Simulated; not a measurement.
Computed results, one entry a study.

**A hypothetical structure for ZnAg2GeSe4**

Symmetry: I-42m, No. 121, tetragonal system. The conventional cell has a = 5.729 Å, b = 5.729 Å, c = 12.530 Å, α = 90.00°, β = 90.00°, γ = 90.00°. Ag has 4 Se at 2.65 Å nearest. Nearest to Se lie 1 Ge at 2.43 Å and 1 Zn at 2.52 Å and 2 Ag at 2.65 Å. Nearest to Ge lie 4 Se at 2.43 Å. Nearest to Zn lie 4 Se at 2.52 Å. Farther neighbours and most contacts between anions are not listed.

```xyz
8
Lattice="-2.8647 2.8647 6.2649 2.8647 -2.8647 6.2649 2.8647 2.8647 -6.2649" Properties=species:S:1:pos:R:3 pbc="T T T"
Ag    2.8647    0.0000    3.1325
Ag    0.0000    2.8647    3.1325
Se    1.3934   -1.3934    4.8366
Se    1.3934    1.3934    7.6933
Se   -1.3934    1.3934    4.8366
Se    1.4713    1.4713    1.4284
Ge    0.0000    0.0000    6.2649
Zn    0.0000    0.0000    0.0000
```

| Property | Result |
| --- | --- |
| method | DFT, PBE, plane-wave PAW, files of the set soft_1, scalar-relativistic, no spin, cell and ions relaxed at zero pressure; PAW set soft_1 (and 1 further level or step) |
| program | unnamed code |
| settings of one run | cutoff 420 eV, 6×6×6 k-mesh, Fermi-Dirac occupations, smearing width 0.05 eV, PAW set soft 1 |
| cost | 2 runs, 92 s in all on 4 threads of AMD EPYC 9R45 (Zen 5), shared host (the runs of this entry) |
| notes | Bands cross the Fermi level, so it is a metal or semimetal at this level. Semilocal functionals can close a small real gap, so this isn’t settled for compounds with anions. The runs have no spin, and magnetism wasn’t tested. |
| space group, relaxed | I-42m |
| conventional cell | a = 5.729, b = 5.729, c = 12.530 Å; α = 90.0°, β = 90.0°, γ = 90.0° |
| volume per atom | 25.71 Å³ (guess 24.35) |

ZnAg2GeSe4 relaxes to I-42m with a = 5.729, b = 5.729 and c = 12.530 Å. The guessed volume was 5 % too small.

[Logs are printed without paths, hosts, clocks, repeated set-up lines and the standing remarks that a program may print on its own settings, such as how far it seeks lower states.]

[Hosts, paths, dates, database ids (printed as entryN), source tags and the programs' standing remarks are cut or masked in the printed files.]
